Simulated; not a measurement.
# Ge2Sb2Te5 (P-3m1): the gap up the ladder of methods

What gap does each level of theory give for Ge2Sb2Te5 (P-3m1), and in what time?

Calculated with an electronic-structure code; density functionals, hybrids and G0W0, plane waves, PAW.

### Step 1. The structure

The structure is trigonal, space group P-3m1 (No. 164). The conventional cell has a = 4.294 Å, b = 4.294 Å, c = 17.101 Å, α = 90.00°, β = 90.00°, γ = 120.00°. Nearest to Ge lie 6 Te at 3.00 to 3.04 Å. Sb has 6 Te at 3.01 to 3.20 Å nearest. Te has 6 Ge at 3.04 Å nearest. Te has 3 Ge at 3.00 Å and 3 Sb at 3.20 Å nearest. Nearest to Te lie 3 Sb at 3.01 Å. Farther neighbours and most contacts between anions are not listed.

As a file:

```cif
data_structure
_symmetry_space_group_name_H-M 'P 1'
_symmetry_Int_Tables_number 1
_cell_length_a 4.2941
_cell_length_b 4.2941
_cell_length_c 17.1013
_cell_angle_alpha 90.000
_cell_angle_beta 90.000
_cell_angle_gamma 120.000
_cell_volume 273.09
loop_
_atom_site_label
_atom_site_type_symbol
_atom_site_fract_x
_atom_site_fract_y
_atom_site_fract_z
_atom_site_occupancy
Ge1 Ge 0.33333 0.66667 0.89711 1
Ge2 Ge 0.66667 0.33333 0.10290 1
Sb3 Sb 0.00000 0.00000 0.67993 1
Sb4 Sb 0.00000 0.00000 0.32007 1
Te5 Te 0.00000 0.00000 0.00000 1
Te6 Te 0.66667 0.33333 0.79846 1
Te7 Te 0.33333 0.66667 0.20154 1
Te8 Te 0.33333 0.66667 0.58011 1
Te9 Te 0.66667 0.33333 0.41989 1
```

The cell and positions are those that the Materials Project relaxed with its own functionals (PBE, PBE+U or r2SCAN), kept fixed. At the settings of the band run the largest force is still 0.07 eV/Å. Spin-orbit coupling is left out unless a step names it.

The logs state that the PAW files were generated under PBE.

### Step 2. PBE on the 6×6×2 mesh

Levels along a band path and on the mesh show where this functional puts the band edges.

This step: DFT, PBE, plane waves, PAW; PAW set soft_1.

File input.yaml:

```yaml
crystal:
  lattice:
    - [4.2940644248, 0.0, 0.0]
    - [-2.1470322124, 3.7187688774, 0.0]
    - [0.0, 0.0, 17.101346]
  atoms:
    - { symbol: Ge, position: [0.33333333, 0.66666667, 0.897105] }
    - { symbol: Ge, position: [0.66666667, 0.33333333, 0.102895] }
    - { symbol: Sb, position: [0.0, 0.0, 0.679932] }
    - { symbol: Sb, position: [0.0, 0.0, 0.320068] }
    - { symbol: Te, position: [0.0, 0.0, 0.0] }
    - { symbol: Te, position: [0.66666667, 0.33333333, 0.798458] }
    - { symbol: Te, position: [0.33333333, 0.66666667, 0.201542] }
    - { symbol: Te, position: [0.33333333, 0.66666667, 0.580108] }
    - { symbol: Te, position: [0.66666667, 0.33333333, 0.419892] }
kpoints:
  mp_grid: { grid: [6, 6, 2] }
  band_path:
    path:
      - [[0.0, 0.0, 0.0], [0.5, 0.0, 0.0], [0.33333333, 0.33333333, 0.0], [0.0, 0.0, 0.0], [0.0, 0.0, 0.5], [0.5, 0.0, 0.5], [0.33333333, 0.33333333, 0.5], [0.0, 0.0, 0.5]]
      - [[0.5, 0.0, 0.5], [0.5, 0.0, 0.0]]
      - [[0.33333333, 0.33333333, 0.5], [0.33333333, 0.33333333, 0.0]]
    npoints: 10
hamiltonian:
  xc: pbe
  pseudopotentials: { kind: paw, paw: { folder: soft_1 } }
scf:
  occupations: { method: fermi_dirac, width: 0.02 }
  n_extra_bands: 7
output:
  eigenvalues: true
  forces: true
  stress: true
  write_density: true
  write_potential: true
  elf: true
  volumetric_format: npy
```

The run is started by

```console
> dft run input.yaml --threads 3 --pin off --max-ram 92160MiB --backend cuda --events-out ev --progress --plain --runs-dir out --devices 1 --max-vram 13GiB
```

Numbers of over 12 decimals in the logs are rounded to 6 here.

Output:

```text
scf.n_extra_bands = 7 over 69 filled bands (N_el = 138.0): the run solves 76 bands
GPUs: using 1 of 1 available (devices: 1).
Engine: dft, x86_64-unknown-linux-gnu
Pseudopotentials: kind: paw
Pseudopotential: Ge, paw, valence charge 14, recommended cutoff 420 eV (normal), soft_1/Ge.paw
Pseudopotential: Sb, paw, valence charge 15, recommended cutoff 420 eV (normal), soft_1/Sb.paw
Pseudopotential: Te, paw, valence charge 16, recommended cutoff 420 eV (normal), soft_1/Te.paw
Functional definition: PBE
  parameter kappa = 0.804
  parameter beta = 0.066725
  exchange = pbe_x(kappa = kappa, mu = beta*pi^2/3)
  correlation = pbe_c(beta = beta)
device memory: the entry about to start is reckoned to put 5.8 GiB on a device that reports 48.6 GiB free (of which the cap on the GPU budget leaves the run 13.0 GiB)
GPU FFT provider: cuFFT
GPU libraries: cuBLAS 13.8.2, cuFFT 12.4.0, cuSOLVER 12.3.4
Crystal: 9 atoms, lattice volume = 273.085 Å³
Basis set: ecut = 420 eV, 5295 PW (Γ), exchange–correlation on 60×60×240 points (8 copies of the dense FFT grid, shifted against one another)
Bands: 76, of which v1, the nominal top of the filled ones, is band 69 counted from 1 (68 counted from 0)
Symmetry: 12 space group operations
Space group: P-3m1 (ITA 164), of the structure as read, at distance tolerance 6.5e-5 Å
k-points: 14 of 72
Non-local potential: Ge, projectors of the file, l = 0: 2, l = 1: 2, l = 2: 3, l = 3: 1
Non-local potential: Sb, projectors of the file, l = 0: 2, l = 1: 2, l = 2: 2, l = 3: 1
Non-local potential: Te, projectors of the file, l = 0: 2, l = 1: 2, l = 2: 2, l = 3: 1
PAW form: soft (Blöchl's): semilocal exchange-correlation on the pseudo side does not see the compensation charge
PAW one-centre angular grid: Ge, 590 points (default); XC on 64 Gauss nodes
PAW one-centre angular grid: Sb, 590 points (default); XC on 64 Gauss nodes
PAW one-centre angular grid: Te, 590 points (default); XC on 64 Gauss nodes
Initial density: superposition of atomic densities (chi_scale 0.1, normalization cell, long waves kept (reshape's long-wave potential 0.31 eV rms))
Initial wavefunctions: pseudopotential atomic-orbital guess
GPU buffer pool allocated for 108000 grid points (all kernels)
GPU transforms: local potential and band sums: pruned to the plane-wave sphere, on 30×30×120
Functional: x = pbe(κ = 0.804, μ = 0.219515), c = pbe(β = 0.066725)
SCF iter   1: F=—  HF=-56460.917310 eV  |F-HF|=—  |Δ(HF+E_count)|=         —  Δρ=1.54e-2  dr2=1.06e1  ethr=3.10e-3  ⟨swp⟩=6.1  Hψ=4099  notcnv=0
preconditioner: auto → Resta (q_TF=auto, 2.435 Å⁻¹)  ε∞=5.7  [insulator: Δε(μ)=0.115 eV  Ē_g=7.144 eV  σ=0.020 eV  W_gap=0.88  n_scr=66 (ndim 8)  ℏωp=15.6 eV  f_vac=0.005  D(μ)=0.21/eV (n_scr^D=2)  ε∞_Penn≈5.7]
SCF iter   2: F=—  HF=-56460.332153 eV  |F-HF|=—  |Δ(HF+E_count)|=   5.85e-1  Δρ=7.92e-3  dr2=1.94e-1  ethr=3.10e-3  ⟨swp⟩=2.9  Hψ=1379  notcnv=0  defer=17
SCF iter   3: F=—  HF=-56460.333812 eV  |F-HF|=—  |Δ(HF+E_count)|=   1.66e-3  Δρ=4.63e-3  dr2=6.37e-2  ethr=1.41e-4  ⟨swp⟩=2.1  Hψ=1202  notcnv=0  defer=17
SCF iter   4: F=—  HF=-56460.337335 eV  |F-HF|=—  |Δ(HF+E_count)|=   3.52e-3  Δρ=5.41e-4  dr2=1.02e-3  ethr=4.62e-5  ⟨swp⟩=3.0  Hψ=1489  notcnv=0  defer=17
SCF iter   5: F=—  HF=-56460.337495 eV  |F-HF|=—  |Δ(HF+E_count)|=   1.60e-4  Δρ=2.16e-4  dr2=1.90e-4  ethr=7.41e-7  ⟨swp⟩=3.1  Hψ=2041  notcnv=0  defer=17
SCF iter   6: F=—  HF=-56460.337723 eV  |F-HF|=—  |Δ(HF+E_count)|=   2.27e-4  Δρ=1.00e-4  dr2=5.12e-5  ethr=1.37e-7  ⟨swp⟩=2.0  Hψ=1523  notcnv=0  defer=17
SCF iter   7: F=—  HF=-56460.338305 eV  |F-HF|=—  |Δ(HF+E_count)|=   5.82e-4  Δρ=3.52e-5  dr2=5.66e-6  ethr=3.71e-8  ⟨swp⟩=2.0  Hψ=1542  notcnv=0  defer=17
SCF iter   8: F=—  HF=-56460.338311 eV  |F-HF|=—  |Δ(HF+E_count)|=   5.92e-6  Δρ=9.27e-6  dr2=3.91e-7  ethr=4.10e-9  ⟨swp⟩=2.0  Hψ=1526  notcnv=0  defer=17
SCF iter   9: F=-56460.338311 eV  HF=-56460.338311 eV  |F-HF|=4.48e-8  |Δ(HF+E_count)|=   4.39e-7  Δρ=2.83e-6  dr2=2.57e-8  ethr=7.25e-11  ⟨swp⟩=18.0  Hψ=12327  notcnv=0
SCF 1 converged in 9 iterations: F = -56460.338311 eV  dr2 = 2.57e-8
  Residual-converged pass: ⟨swp⟩=1.0  Hψ=1120  notcnv=0  max |occ|·‖R‖ = 7.0e-9 eV (tolerance 1.0e-8 eV)  dr2=2.57e-8  dr2_onsite=6.43e-9  max |Δocc| = 2.2e-15
[...]
device memory: the entry about to start is reckoned to put 4.8 GiB on a device that reports 48.6 GiB free (of which the cap on the GPU budget leaves the run 13.0 GiB)
NSCF: frozen V_eff on 93 k-points
SCF converged after 9 iterations
Free energy (F): -56460.338311 eV
Harris-Foulkes:  -56460.338311 eV  (|F-HF|=4.48e-8)
Internal energy: -56460.338297 eV  (E = F + TS)
E sigma→0 (E₀):  -56460.338304 eV
Entropy (-TS):   -0.000014 eV (-0.002 meV/atom)
Fermi energy:    9.361968 eV
--- Per-component energies (eV) ---
  E_band       = -1932.639499
  E_kinetic    = 1362.093959
  E_local      = -15942.031723  (includes V_loc(G=0)·N_el)
  E_nonlocal   = 1527.973942
  E_hartree    = 7589.463423
  E_xc         = -953.676374
  E_vxc        = -820.572297  (∫ρ·V_xc dr)
  E_paw        = -36448.528067  (= ΣΔE_a)
  E_vpaw       = -3239.033799  (= ΣTr[D̂ρ^β])
  E_aug_tail   = 0.000745  (compensation charges beyond the density's cutoff)
  E_ewald      = -13595.634202
  E_smearing   = -0.000014  (= −TS)
  E_closure    = 0.000000  (closes the sum)
  Σ components = -56460.338311   (vs F -56460.338311, Δ=0.00e0)
--- Forces (eV/Å), atoms counted from 1 ---
  atom   1  Ge    -0.00000000     0.00000000     0.07311753
  atom   2  Ge     0.00000000    -0.00000000    -0.07311753
  atom   3  Sb     0.00000000     0.00000000     0.05146025
  atom   4  Sb     0.00000000    -0.00000000    -0.05146025
  atom   5  Te     0.00000000     0.00000000     0.00000000
  atom   6  Te    -0.00000000    -0.00000000     0.06338797
  atom   7  Te     0.00000000     0.00000000    -0.06338797
  atom   8  Te     0.00000000    -0.00000000     0.07279266
  atom   9  Te     0.00000000     0.00000000    -0.07279266
  max |Σ_I F_I| component: 1.39e-17 eV/Å
--- Stress (GPa, compression-positive) ---
        0.306611      -0.000000       0.000000
       -0.000000       0.306611      -0.000000
        0.000000      -0.000000       0.366307
  P = ⅓ Tr σ = 0.3265 GPa (3.265 kbar)
--- Band table (eV; the first three rows and the last of 14) ---
  k-point 0: bands = [... 65 lower, 7.9659, 8.0896, 8.4004, 9.2324, 9.5072, 9.5072, 9.5544, 10.1499, ... 3 higher]
  k-point 1: bands = [... 65 lower, 7.8852, 7.8852, 8.5331, 9.0949, 9.7323, 9.7323, 9.8016, 9.8016, ... 3 higher]
  k-point 2: bands = [... 65 lower, 7.9100, 8.1680, 8.5684, 9.0034, 9.7843, 9.8263, 10.3526, 10.4307, ... 3 higher]
  k-point 13: bands = [... 65 lower, 7.5118, 7.8807, 7.8807, 7.9617, 10.7754, 10.7754, 10.9429, 10.9429, ... 3 higher]
```

Elapsed: 13 s, on 1 × NVIDIA H100 80GB HBM3 (shared by 6 runs) with 3 threads of AMD EPYC 7R13 (Zen 3), shared host; peak memory 1.1 GiB.

In the SCF lines HF is the Harris–Foulkes energy and dr2 the Hartree energy of the density residual, in eV; the loop may stop once dr2 is under the threshold and the program's other checks hold. Hψ counts applications of the Hamiltonian.

This step gave:

```yaml
pressure: 0.3265 GPa
filled_bands: 69
gap: 0.2540 eV
valence_top_at: Γ
conduction_bottom_at: k = (0.067, 0.067, 0.000)
least_direct_gap: 0.2749 eV
```

Over mesh and path the gap is 0.254 eV, from k = Γ to k = (0.067, 0.067, 0.000). The least direct gap found is 0.275 eV, at k = Γ.

### Step 3. PBE+SOC on the 6×6×2 mesh

This run has two-component orbitals with spin-orbit coupling.

This step: DFT, PBE with spin-orbit coupling, plane waves, PAW; PAW set soft_1.

File input.yaml:

```yaml
crystal:
  lattice:
    - [4.2940644248, 0.0, 0.0]
    - [-2.1470322124, 3.7187688774, 0.0]
    - [0.0, 0.0, 17.101346]
  atoms:
    - { symbol: Ge, position: [0.33333333, 0.66666667, 0.897105] }
    - { symbol: Ge, position: [0.66666667, 0.33333333, 0.102895] }
    - { symbol: Sb, position: [0.0, 0.0, 0.679932] }
    - { symbol: Sb, position: [0.0, 0.0, 0.320068] }
    - { symbol: Te, position: [0.0, 0.0, 0.0] }
    - { symbol: Te, position: [0.66666667, 0.33333333, 0.798458] }
    - { symbol: Te, position: [0.33333333, 0.66666667, 0.201542] }
    - { symbol: Te, position: [0.33333333, 0.66666667, 0.580108] }
    - { symbol: Te, position: [0.66666667, 0.33333333, 0.419892] }
kpoints:
  mp_grid: { grid: [6, 6, 2] }
  band_path:
    path:
      - [0.0, 0.0, 0.0]
      - [0.5, 0.0, 0.0]
      - [0.33333333, 0.33333333, 0.0]
      - [0.0, 0.0, 0.5]
      - [0.5, 0.0, 0.5]
      - [0.33333333, 0.33333333, 0.5]
      - [0.066666666, 0.066666666, 0.0]
    npoints: 1
hamiltonian:
  xc: pbe
  pseudopotentials: { kind: paw_fr, paw: { folder: soft_1 } }
scf:
  occupations: { method: fermi_dirac, width: 0.02 }
  n_extra_bands: 14
magnetization:
  noncollinear: true
  spin_orbit: true
output:
  eigenvalues: true
  forces: true
  stress: true
```

Output:

```text
[...]
GPUs: using 1 of 1 available (devices: 1).
[...]
non-collinear run that drives no moment, with spin-orbit: no starting moment large enough to seed its density (crystal.atoms[].spin), no starting occupations that ask for one, no magnetisation constraint and no magnetic field, so the semilocal B_xc is pinned to zero
[...]
GPU FFT provider: cuFFT
GPU libraries: cuBLAS 13.8.2, cuFFT 12.4.0, cuSOLVER 12.3.4
Crystal: 9 atoms, lattice volume = 273.085 Å³
Basis set: ecut = 420 eV, 5295 PW (Γ), exchange–correlation on 60×60×240 points (8 copies of the dense FFT grid, shifted against one another)
Bands: 152, of which v1, the nominal top of the filled ones, is band 138 counted from 1 (137 counted from 0)
Symmetry: 12 space group operations + 12 with time reversal
[...]
k-points: 14 of 72
[...]
atom   5  Te     0.00000000     0.00000000     0.00000000
  atom   6  Te    -0.00000000    -0.00000000     0.08732605
  atom   7  Te     0.00000000     0.00000000    -0.08732605
  atom   8  Te    -0.00000000    -0.00000000     0.04346941
  atom   9  Te     0.00000000     0.00000000    -0.04346941
  max |Σ_I F_I| component: 1.39e-17 eV/Å
--- Stress (GPa, compression-positive) ---
        0.389979       0.000000       0.000000
        0.000000       0.389979      -0.000000
        0.000000      -0.000000       0.462882
  P = ⅓ Tr σ = 0.4143 GPa (4.143 kbar)
--- Band table (eV; the first three rows and the last of 14) ---
  k-point 0: bands = [... 134 lower, 8.4753, 8.4753, 9.2182, 9.2182, 9.2772, 9.2772, 9.6440, 9.6440, ... 10 higher]
  k-point 1: bands = [... 134 lower, 8.6002, 8.6002, 9.1382, 9.1382, 9.4174, 9.4174, 9.4261, 9.4261, ... 10 higher]
  k-point 2: bands = [... 134 lower, 8.6050, 8.6050, 9.0530, 9.0530, 9.6249, 9.6249, 9.9510, 9.9510, ... 10 higher]
  k-point 13: bands = [... 134 lower, 7.8789, 7.8789, 7.9560, 7.9560, 10.6888, 10.6888, 10.6999, 10.6999, ... 10 higher]
[key lines of the parts left out:]
SCF converged after 11 iterations
Magnetization: |M| = 0.0000 μB,  M = (+0.0000, +0.0000, +0.0000) μB
Free energy (F): -56478.912138 eV
Fermi energy:    9.247992 eV
```

Run time: 26 s. Hardware: 1 × NVIDIA H100 80GB HBM3 (shared by 6 runs) with 3 threads; peak memory 1.3 GiB; 57 s of CPU time.

This step gave:

| Quantity | Value |
| --- | --- |
| pressure | 0.4143 GPa |
| gap | 0.05904 eV |
| valence top at | Γ |
| conduction bottom at | Γ |
| least direct gap | 0.05904 eV |

Over mesh and listed points the gap is 0.059 eV, direct, at k = Γ. A gap this narrow can be one between bands that have crossed; their order was not checked. It is no wider than five times the smearing of 0.02 eV. PBE+SOC against PBE: 0.059 − 0.254 = −0.195 eV. Mesh, set of files and cutoff are the same, but the conduction bottom lies at another k point, so this need not be the shift of one pair of states. The spin-orbit run sees mesh and listed points alone, so its gap is an upper bound: the coupling can move an edge off these points, and the change over the zone, its sign included where it is small, is not known. The order of the bands was not checked, so with a gap cut this far they may have crossed.

### Step 4. r2SCAN on the 6×6×2 mesh

r2SCAN is a meta-GGA: it depends on the kinetic-energy density as well as on the density and its gradient.

This step: DFT, r2SCAN, plane waves, PAW; PAW set soft_1.

Edit input.yaml of step 3 so:

```diff
@@ -28,10 +28,7 @@
 hamiltonian:
-  xc: pbe
-  pseudopotentials: { kind: paw_fr, paw: { folder: soft_1 } }
+  xc: r2scan
+  pseudopotentials: { kind: paw, paw: { folder: soft_1 } }
 scf:
-  occupations: { method: fermi_dirac, width: 0.02 }
-  n_extra_bands: 14
-magnetization:
-  noncollinear: true
-  spin_orbit: true
+  occupations: { method: fixed }
+  n_extra_bands: 7
 output:
```

Output:

```text
[...]
GPUs: using 1 of 1 available (devices: 1).
[...]
GPU FFT provider: cuFFT
GPU libraries: cuBLAS 13.8.2, cuFFT 12.4.0, cuSOLVER 12.3.4
Crystal: 9 atoms, lattice volume = 273.085 Å³
Basis set: ecut = 500 eV, 6897 PW (Γ), exchange–correlation on 128×128×500 points (64 copies of the dense FFT grid, shifted against one another)
[...]
k-point 0: bands = [... 65 lower, 7.7303, 8.0713, 8.3542, 9.1967, 9.4112, 9.4112, 9.6715, 10.0783, ... 3 higher]
  k-point 1: bands = [... 65 lower, 7.6487, 7.7000, 8.5393, 9.0728, 9.6417, 9.6417, 9.7217, 9.7217, ... 3 higher]
  k-point 2: bands = [... 65 lower, 7.7895, 7.9319, 8.4170, 8.9237, 9.7404, 9.8382, 10.3641, 10.3654, ... 3 higher]
  k-point 13: bands = [... 65 lower, 7.3460, 7.7403, 7.7403, 7.8062, 10.7635, 10.7635, 10.9856, 11.0101, ... 3 higher]
[key lines of the parts left out:]
SCF converged after 10 iterations
Free energy (F): -56579.345231 eV
Fermi energy:    9.196652 eV
P = ⅓ Tr σ = -0.4329 GPa (-4.329 kbar)
```

Elapsed: 14 s, on 1 × NVIDIA H100 80GB HBM3 (shared by 6 runs) with 3 threads; peak memory 1.3 GiB.

This step gave:

- pressure: -0.4329 GPa
- gap: 0.2145 eV
- valence top at: Γ
- conduction bottom at: Γ
- least direct gap: 0.2145 eV

Over mesh and listed points the gap is 0.214 eV, direct, at k = Γ. r2SCAN against PBE: 0.214 − 0.254 = −0.040 eV. The runs also differ in plane-wave cutoff (420 eV and 500 eV) and occupations, and the conduction bottom lies at another k point, so how much of this comes from the functional alone is not known.

### Step 5. HSE06 on the 6×6×2 mesh

HSE06 mixes in a quarter of exact exchange at short range.

This step: DFT, HSE06, plane waves, PAW; PAW set soft_1.

Edit input.yaml of step 4 so:

```diff
@@ -28,3 +28,3 @@
 hamiltonian:
-  xc: r2scan
+  xc: hse06
   pseudopotentials: { kind: paw, paw: { folder: soft_1 } }
@@ -35,3 +35 @@
   eigenvalues: true
-  forces: true
-  stress: true
```

Output:

```text
[...]
GPUs: using 1 of 1 available (devices: 1).
[...]
davidson cushion auto → on  (no smearing: the cushion is to keep the highest requested band from converging to the state above it; pin scf.eigensolver.cushion to override)
[...]
GPU FFT provider: cuFFT
GPU libraries: cuBLAS 13.8.2, cuFFT 12.4.0, cuSOLVER 12.3.4
Crystal: 9 atoms, lattice volume = 273.085 Å³
Basis set: ecut = 420 eV, 5295 PW (Γ)
[...]
Fermi energy:    9.066570 eV
[...]
--- Band table (eV; the first three rows and the last of 14) ---
  k-point 0: bands = [... 65 lower, 7.5517, 7.9188, 8.2075, 9.0666, 9.5393, 9.5393, 9.6894, 10.2324, ... 3 higher]
  k-point 1: bands = [... 65 lower, 7.4728, 7.5345, 8.4015, 8.9479, 9.7837, 9.7837, 9.8490, 9.8490, ... 3 higher]
  k-point 2: bands = [... 65 lower, 7.6222, 7.7747, 8.2919, 8.8006, 9.8943, 9.9178, 10.5124, 10.5304, ... 3 higher]
  k-point 13: bands = [... 65 lower, 7.1520, 7.5666, 7.5666, 7.6253, 10.9447, 10.9447, 11.1342, 11.1342, ... 3 higher]
[key lines of the parts left out:]
Free energy (F): -56492.141380 eV
```

It took 94 s on 1 × NVIDIA H100 80GB HBM3 (shared by 6 runs) with 3 threads; peak memory 2.1 GiB.

Numbers from this step:

| Quantity | Value |
| --- | --- |
| gap | 0.4728 eV |
| valence top at | Γ |
| conduction bottom at | k = Γ |
| least direct gap | 0.4728 eV |
| exact-exchange fraction | 0.25 |

Over mesh and listed points the gap is 0.473 eV, direct, at k = Γ. HSE06 against r2SCAN: 0.473 − 0.214 = +0.259 eV. The runs also differ in plane-wave cutoff (500 eV and 420 eV), so how much of this comes from the functional alone is not known. The program's warnings for this run: metallic iterate.

(Part 1 of 2 ends here.)

[Paths, hosts, dates, memory and timing lines, banners, echoed tables and standing remarks are left out of the program output.]

[Logs are printed without paths, hosts, clocks, repeated set-up lines and the standing remarks that a program may print on its own settings, such as how far it seeks lower states.]

[Runs of the session that timed out or met a known fault of the program may be left out.]

[Cells called generated may have been cut or substituted from an entry of the Crystallography Open Database or the Materials Project.]

[Hosts, paths, dates, database ids (printed as entryN), source tags and the programs' standing remarks are cut or masked in the printed files.]

[Where an RPA ε∞ is given, it is that of the G0W0 mesh and is not shown converged in it. Names of k-points follow the symmetry that the program found, which can be lower than the space group named. Band edges on a path are those of the sampled points; other points can move an edge, and change direct to indirect where valleys lie close.]

[Hybrid gaps are those of their k-mesh and are not shown converged in it.]
